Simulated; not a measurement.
**1T-HfTe2 bilayer (AA) in a perpendicular field**

Wanted: the out-of-plane response of the 1T-HfTe2 bilayer (AA). A positive field points along +c.

Program: an electronic-structure code. Level of theory: plane-wave DFT, PBE-D4, built-in PAW, in the first sound run; inputs show where later runs differ. Results are calculated unless marked as measured.

This is a report of a sequence of runs, with most program output left out.

**1. Starting point**

The cell holds 6 atoms: 4 Te and 2 Hf. Its edges and angles: a = 3.970 Å, b = 3.970 Å, c = 52.786 Å, α = 90.0°, β = 90.0°, γ = 120.0°. Regions: layer 1: 1T-HfTe2, 3 atoms (2 Te and 1 Hf); layer 2: 1T-HfTe2, 3 atoms (2 Te and 1 Hf). Vacuum lies along c.

**2. Relaxation**

The starting cell is a guess, so the in-plane lattice and the atoms are relaxed first, with the slab cut off from its images along the normal.

Input file input.yaml:

```yaml
crystal:
  lattice:
    - [3.97, 0.0, 0.0]
    - [-1.985, 3.438120853, 0.0]
    - [0.0, 0.0, 52.7862946586]
  atoms:
    - { symbol: Te, position: [0.6666666667, 0.3333333333, 0.3968833224] }
    - { symbol: Hf, position: [0.0, 0.0, 0.4328126043] }
    - { symbol: Te, position: [0.3333333333, 0.6666666667, 0.4687418863] }
    - { symbol: Te, position: [0.6666666667, 0.3333333333, 0.5312581137] }
    - { symbol: Hf, position: [0.0, 0.0, 0.5671873957] }
    - { symbol: Te, position: [0.3333333333, 0.6666666667, 0.6031166776] }
  periodic: [true, true, false]
kpoints:
  mp_grid: { grid: [12, 12, 1] }
hamiltonian:
  xc: pbe
  dispersion: d4
scf:
  occupations: { method: fermi_dirac, width: 0.05 }
  convergence: { dr2_threshold: 1.0e-09 }
relax:
  f_tol: 0.004
  max_steps: 90
  cell: {}
output:
  write_potential: true
  write_density: true
  volumetric_format: npy
```

Launch:

```sh
$ dft run input.yaml --threads 4 --pin off --max-ram 6144MiB --backend cpu --events-out ev --progress --plain --runs-dir out
```

It took 71 s on 4 threads of Intel Xeon Platinum 8559C (Emerald Rapids), shared host; peak memory 1.9 GiB.

The steps of the relaxation:

```tsv
step	energy less that of the first step (eV)	largest force component (eV/Å)	volume (Å³)
1	0.0000	1.1006	720.50
2	-0.2246	0.6718	708.83
3	-0.3365	0.0533	704.83
4	-0.3274	0.1796	698.96
5	-0.3457	0.0202	700.35
6	-0.3466	0.0185	698.29
7	-0.3467	0.0008	698.70
8*	-0.3456	0.0009	698.70
```

Relaxation steps marked * repeat the geometry before them on a plane-wave basis chosen anew for their cell, so energy and pressure can jump there. Relaxation step 4 was tried and not accepted.

Forces are held to the 12 operations that the run works with; a distortion that breaks them can't arise in this run.

```tsv
cell as run	before	after	change
a (Å)	3.970	3.909	-1.5 %
b (Å)	3.970	3.909	-1.5 %
```

The atoms that moved most (Å, along periodic axes as changes of fractional coordinates times the final cell, across vacuum about the mean position):

```tsv
atom	dx	dy	dz	length
Te1	0.000	0.000	0.322	0.322
Te6	0.000	0.000	-0.322	0.322
Hf2	0.000	0.000	0.218	0.218
Hf5	0.000	0.000	-0.218	0.218
Te4	0.000	0.000	-0.106	0.106
Te3	0.000	0.000	0.106	0.106
```

The relaxed structure:

```xyz
6
Lattice="3.9095 0.0000 0.0000 -1.9547 3.3857 0.0000 0.0000 0.0000 52.7863" Properties=species:S:1:pos:R:3
Te    1.9547    1.1286   21.2717
Hf    0.0000    0.0000   23.0646
Te    0.0000    2.2571   24.8492
Te    1.9547    1.1286   27.9371
Hf    0.0000    0.0000   29.7217
Te    0.0000    2.2571   31.5146
```

This step gave:

| Quantity | Value |
| --- | --- |
| energy at zero smearing | -59369.4398 eV |

The lattice constant a goes from 3.970 to 3.909 Å.

**3. Single point, field 0**

A sawtooth potential applies the field, turning back in the middle of the vacuum. With the dipole correction the typed value is the field outside the slab. The induced dipole is small, so the SCF threshold is tight.

The cell differs from the one that the last finished run ended in (c 52.786 → 28.243 Å).

Input file input.yaml:

```yaml
crystal:
  lattice:
    - [3.9094713133, 0.0, 0.0]
    - [-1.9547356567, 3.3857014727, 0.0]
    - [0.0, 0.0, 28.2428521916]
  atoms:
    - { symbol: Te, position: [0.6666666667, 0.3333333333, 0.3186646993] }
    - { symbol: Hf, position: [0.0, 0.0, 0.3821468249] }
    - { symbol: Te, position: [0.3333333333, 0.6666666667, 0.4453333075] }
    - { symbol: Te, position: [0.6666666667, 0.3333333333, 0.5546666925] }
    - { symbol: Hf, position: [0.0, 0.0, 0.6178531751] }
    - { symbol: Te, position: [0.3333333333, 0.6666666667, 0.6813353007] }
kpoints:
  mp_grid: { grid: [12, 12, 1] }
  band_path:
    path: [[0, 0, 0], [0.5, 0, 0], [0.33333333, 0.33333333, 0], [0, 0, 0]]
    npoints: 16
hamiltonian:
  xc: pbe
  dispersion: d4
scf:
  occupations: { method: fermi_dirac, width: 0.05 }
  convergence: { dr2_threshold: 1.0e-10 }
efield:
  axis: 3
  dipole_correction: true
  ramp_position: 0.97
  ramp_width: 0.06
  amplitude: 0
output:
  dos: { projected: true, e_range: [-6, 5] }
  bader: true
  write_potential: true
  write_density: true
  volumetric_format: npy
  elf: true
```

Run time: 26 s. Hardware: 4 threads; peak memory 1.4 GiB; 1.7 min of CPU time.

Numbers from this step:

* energy at zero smearing: -59369.4418 eV
* work function, upper face: 4.741 eV
* dipole along the normal: 1.57e-8 e·Å

Running mean over a fixed 2.5 Å (it still follows the layers) of the planar mean; the ramp of the sawtooth is left out. Electron's electrostatic potential energy less the Fermi level against z:

z (Å), electron's electrostatic potential energy less the Fermi level (eV) and a bar from the least value:
```
        4       4.74 ##############################
        5       4.74 ##############################
        6       4.69 ##############################
        7       3.82 ###########################
        8       1.81 ######################
        9      -1.45 #############
       10      -4.79 ####
       11      -6.14 
       12      -3.68 #######
       13      -0.17 ################
       14       0.70 ###################
       15       0.54 ##################
       16      -2.89 #########
       17      -5.73 #
       18      -5.46 ##
       19      -2.41 ##########
       20       1.19 ####################
       21       3.22 ##########################
       22       4.63 ##############################
       23       4.73 ##############################
       24       4.74 ##############################
       25       4.74 ##############################
```

The density of states has structure finer than the step of the table below, so its rows give means over 0.25 eV, whole bins alone (the curve runs from -6 to 1.99 eV). Peaks (eV: height): -3.990: 15.1, -2.640: 11.8, -2.470: 11.6, -2.110: 11.4, -1.970: 15.6, -1.920: 12.2, 1.910: 10.7.

Density of states against energy, zero at the Fermi level; means over each step:

```tsv
energy (eV)	density of states (states/eV a cell)
-5.50	0
-5.25	0.0534
-5.00	2.32
-4.75	3.07
-4.50	4.44
-4.25	2.88
-4.00	6.88
-3.75	3.57
-3.50	4.05
-3.25	3.67
-3.00	4.54
-2.75	6.08
-2.50	8.99
-2.25	8.70
-2.00	10.2
-1.75	5.62
-1.50	6.45
-1.25	4.90
-1.00	3.48
-0.75	2.42
-0.50	1.55
-0.25	0.786
0.00	1.24
0.25	2.19
0.50	2.67
0.75	4.16
1.00	3.68
1.25	2.54
1.50	3.31
1.75	3.92
```

Projected DOS per atom over height of the atomic layer and energy from the Fermi level. Layers: Te Hf Te Te Hf Te from below.

Ten even steps from '0' (0.00 states/eV) to '9' (1.62 states/eV), each cell a mean:
```
191191
171171
070070
181181
150051
020020
101101
212212
514415
837738
857758
989989
978879
435534
522225
524425
637736
235532
234432
111111
000000
000000
```
Columns: height of the atomic layer (Å) from 9 to 19.2 (not evenly spaced); rows upwards: energy from the Fermi level (eV) from -5.96 to 1.96.

The electronic bands at the labelled points (eV, zero at the Fermi level):

```tsv
point	band 55	band 56	band 57	band 58	band 59	band 60	band 61	band 62
Γ	0.35	0.35	0.51	0.51	0.86	0.98	0.98	1.00
halfway	-1.46	-0.88	-0.87	-0.71	0.34	0.46	1.91	2.11
M	-2.11	-1.51	-1.12	-0.88	-0.12	0.02	2.60	2.60
halfway	-2.39	-2.11	-2.05	-1.72	0.78	1.07	2.42	2.47
K	-2.36	-2.36	-2.10	-2.10	1.64	1.70	1.90	1.90
halfway	-1.75	-1.72	-1.28	-0.96	0.96	1.11	1.48	1.70
Γ	0.35	0.35	0.51	0.51	0.86	0.98	0.98	1.00
```

Valence density in the ca plane at fractional y = 0.000, with atoms of Hf within 0.2 Å of it. It is the smooth field of the valence electrons, not physical close to the nuclei.

Ten steps, logarithmic in the rise over the least value, from '0' (0 e/Å³) to '9' (31 e/Å³), each cell a mean:
```
00000000000000000000002689731000000000001489
00000000000000000000001356421000000000001256
00000000000000000000111111111110000000111112
00000000000000000011111000011111000001111100
00000000000000000011111000011111000011111100
00000000000000000011111000011111000001111100
00000000000000000001111111111110000001111111
00000000000000000000011233211000000000011133
00000000000000000000002577631000000000001368
00000000000000000000003799841000000000001589
```
Columns run along c (16.0 Å, from fractional 0.07 to 0.63 of the cell), rows up along a (3.9 Å). Atoms in or near the plane, at fractional coordinates: Hf at (0.38, 0.00), Hf at (0.62, 0.00).

Electrostatic potential energy in the ca plane at fractional y = 0.000, with atoms of Hf within 0.2 Å of it. With pseudopotentials it is smooth inside the atoms' cores, unlike the true potential.

Ten even steps from '0' (-36 eV) to '9' (8 eV), each cell a mean:
```
99999999999999999999985000037899999999986200
99999999999999999999987310268999999999987520
99999999999999999999888766788899999999888766
99999999999999999988888888888888999998888888
99999999999999999987788999988778899987778999
99999999999999999987788999988778999988778999
99999999999999999998888877888888999998888887
99999999999999999999987633578999999999988643
99999999999999999999986100047999999999987300
99999999999999999999984000027899999999986100
```
Columns run along c (16.0 Å, from fractional 0.07 to 0.63 of the cell; values clipped at the 3rd and 97th percentile), rows up along a (3.9 Å). Atoms in or near the plane, at fractional coordinates: Hf at (0.38, 0.00), Hf at (0.62, 0.00).

ELF in the ca plane at fractional y = 0.000, with atoms of Hf within 0.2 Å of it. It is the smooth field of the valence electrons, not physical close to the nuclei.

Values, 6 rows by 16 columns, each cell a mean:
```
0.00 0.00 0.00 0.00 0.00 0.01 0.10 0.20 0.51 0.70 0.19 0.14 0.02 0.14 0.19 0.70
0.00 0.00 0.00 0.00 0.01 0.12 0.44 0.58 0.28 0.24 0.52 0.47 0.10 0.47 0.52 0.24
0.00 0.00 0.00 0.00 0.03 0.33 0.67 0.61 0.49 0.36 0.62 0.60 0.20 0.60 0.62 0.36
0.00 0.00 0.00 0.00 0.02 0.28 0.64 0.63 0.43 0.29 0.63 0.59 0.18 0.59 0.63 0.29
0.00 0.00 0.00 0.00 0.00 0.07 0.32 0.47 0.31 0.36 0.41 0.36 0.07 0.36 0.41 0.36
0.00 0.00 0.00 0.00 0.00 0.01 0.06 0.13 0.57 0.76 0.15 0.09 0.02 0.09 0.15 0.76
```
Columns run along c (16.0 Å, from fractional 0.07 to 0.63 of the cell), rows up along a (3.9 Å). Atoms in or near the plane, at fractional coordinates: Hf at (0.38, 0.00), Hf at (0.62, 0.00).

The work function of the upper face is 4.74 eV.

**4. Single point, field 0.05 V/Å**

Changes to input.yaml since step 3:

```diff
@@ -28,6 +28,4 @@
   ramp_width: 0.06
-  amplitude: 0
+  amplitude: 0.05
 output:
-  dos: { projected: true, e_range: [-6, 5] }
-  bader: true
   write_potential: true
@@ -35,2 +33 @@
   volumetric_format: npy
-  elf: true
```

Wall time 16 s (4 threads); peak memory 1.3 GiB; 62 s of CPU time.

The dipole is 0.0464 e·Å.

**5. Single point, field -0.05 V/Å**

Changes to input.yaml since step 4:

```diff
@@ -28,3 +28,3 @@
   ramp_width: 0.06
-  amplitude: 0.05
+  amplitude: -0.05
 output:
```

Elapsed: 16 s, on 4 threads; peak memory 1.3 GiB; 62 s of CPU time.

The dipole is -0.0464 e·Å.

**6. Atoms held, field 0.1 V/Å**

Changes to input.yaml since step 5:

```diff
@@ -28,3 +28,3 @@
   ramp_width: 0.06
-  amplitude: -0.05
+  amplitude: 0.1
 output:
```

It took 16 s on 4 threads; peak memory 1.3 GiB.

The dipole is 0.0928 e·Å.

**7. Atoms held, field 0.2 V/Å**

Changes to input.yaml since step 6:

```diff
@@ -28,3 +28,3 @@
   ramp_width: 0.06
-  amplitude: 0.1
+  amplitude: 0.2
 output:
```

It took 16 s on 4 threads; peak memory 1.3 GiB.

The dipole is 0.186 e·Å.

**8. Single point, field 0.3 V/Å**

Changes to input.yaml since step 7:

```diff
@@ -28,4 +28,6 @@
   ramp_width: 0.06
-  amplitude: 0.2
+  amplitude: 0.3
 output:
+  dos: { projected: true, e_range: [-6, 5] }
+  bader: true
   write_potential: true
@@ -33 +35,2 @@
   volumetric_format: npy
+  elf: true
```

Run time: 27 s. Hardware: 4 threads; peak memory 1.4 GiB.

The dipole is 0.279 e·Å.

**9. Response, atoms held**

This step: plane-wave DFT, PBE-D4, built-in PAW; response to a field along the normal, atoms held.

The dipoles give the slope, and the difference of two potentials shows where the field is screened.

This step gave:

| Quantity | Value |
| --- | --- |
| equivalent conductor thickness p/(ε₀AE) | 12.69 Å |
| distance between the outer atoms | 10.24 Å |

Dipole of the cell against applied field:

```tsv
applied field (V/Å)	dipole of the cell (e·Å)
-0.050	-0.0464
0.000	0
0.050	0.0464
0.100	0.0928
0.200	0.186
0.300	0.279
```

Local field over the applied field, running mean. From the potentials at -0.05 and 0.05 V/Å; running mean over 2.5 Å. Table of local field over applied field by z:

```tsv
z (Å)	local field over applied field
5	0.993
6	0.946
7	0.744
8	0.405
9	0.111
10	0.0263
11	0.0182
12	0.0154
13	0.00865
14	0.0149
15	0.0110
16	0.0113
17	0.0198
18	0.0226
19	0.0709
20	0.323
21	0.666
22	0.917
23	0.988
24	0.998
```

Electrons, planar mean, per unit field. Table of induced electron density by z:

z (Å), induced electron density (e/Å³ per V/Å) and a bar from the least value:
```
      4.5    0.00001 ################
      5.0    0.00003 ################
      5.5    0.00010 ################
      6.0    0.00026 #################
      6.5    0.00067 ###################
      7.0    0.00157 #######################
      7.5    0.00294 #############################
      8.0    0.00317 ##############################
      8.5    0.00121 #####################
      9.0    0.00063 ##################
      9.5    0.00065 ##################
     10.0   -0.00011 ###############
     10.5   -0.00066 ############
     11.0   -0.00005 ###############
     11.5    0.00045 ##################
     12.0    0.00018 ################
     12.5    0.00005 ################
     13.0   -0.00010 ###############
     13.5   -0.00032 ##############
     14.0   -0.00010 ###############
     14.5    0.00027 #################
     15.0    0.00022 ################
     15.5    0.00001 ################
     16.0   -0.00011 ###############
     16.5   -0.00034 ##############
     17.0   -0.00023 ##############
     17.5    0.00028 #################
     18.0    0.00066 ##################
     18.5   -0.00054 #############
     19.0   -0.00050 #############
     19.5   -0.00085 ############
     20.0   -0.00224 #####
     20.5   -0.00337 
     21.0   -0.00222 #####
     21.5   -0.00103 ###########
     22.0   -0.00042 ##############
     22.5   -0.00016 ###############
     23.0   -0.00006 ###############
     23.5   -0.00002 ###############
     24.0   -0.00001 ###############
```

By hand: between -0.05 and 0.05 V/Å the dipole changes by 0.09282 e·Å, a slope of 0.9282 e·Å²/V. A perfect conductor of thickness t has p = ε₀AEt, so t = 180.95 × 0.9282 / 13.236 = 12.69 Å (e/ε₀ = 180.95 V·Å, A in Å²).

The induced dipole is that of a conductor 12.69 Å thick.

**10. Relaxing in the field, field 0.1 V/Å**

This step: plane-wave DFT, PBE-D4, built-in PAW.

Now the atoms may follow the field. A weak field makes forces of meV/Å to tens of meV/Å, so the force tolerance is set well below the usual one.

Changes to input.yaml since step 8:

```diff
@@ -14,5 +14,2 @@
   mp_grid: { grid: [12, 12, 1] }
-  band_path:
-    path: [[0, 0, 0], [0.5, 0, 0], [0.33333333, 0.33333333, 0], [0, 0, 0]]
-    npoints: 16
 hamiltonian:
@@ -28,6 +25,7 @@
   ramp_width: 0.06
-  amplitude: 0.3
+  amplitude: 0.1
+relax:
+  f_tol: 0.001
+  max_steps: 60
 output:
-  dos: { projected: true, e_range: [-6, 5] }
-  bader: true
   write_potential: true
@@ -35,2 +33 @@
   volumetric_format: npy
-  elf: true
```

The job ended after 28 s (4 threads; peak memory 1.1 GiB).

No atom moved by 0.005 Å in the relaxation.

This step gave:

```yaml
energy_at_zero_smearing: -59369.4465 eV
dipole_along_the_normal: 0.09301 e·Å
```

The relaxation took 5 steps and lowered the energy by 1.0e-5 eV; the largest force on the free atoms ends at 2.0e-5 eV/Å.

The dipole is 0.0930 e·Å.

**11. Relaxing in the field, field -0.1 V/Å**

The opposite sign, again from the field-free geometry; the difference of the two cancels what relaxes without a field.

Changes to input.yaml since step 10:

```diff
@@ -25,3 +25,3 @@
   ramp_width: 0.06
-  amplitude: 0.1
+  amplitude: -0.1
 relax:
```

Wall time 27 s (4 threads); peak memory 1.1 GiB.

No atom moved by 0.005 Å in the relaxation.

Numbers from this step:

```
dipole along the normal : -0.09301 e·Å
```

The relaxation took 5 steps and lowered the energy by 1.0e-5 eV; the largest force on the free atoms ends at 2.0e-5 eV/Å.

The dipole is -0.0930 e·Å.

(Continued in part 2 of 2.)

[Logs are printed without paths, hosts, clocks, repeated set-up lines and the standing remarks that a program may print on its own settings, such as how far it seeks lower states.]

[Hosts, paths, dates, database ids (printed as entryN), source tags and the programs' standing remarks are cut or masked in the printed files.]

[Maps of the electrostatic potential energy from the program leave out the sawtooth potential of an applied field or a dipole correction, so their vacuum need not be flat; planar profiles and work functions include it.]

[The density of states shown here was stored with 400 of the rows of the run's finer table, so its peaks can read low, often by over a quarter, or be missed, and its means over a window can be off by a tenth or more.]
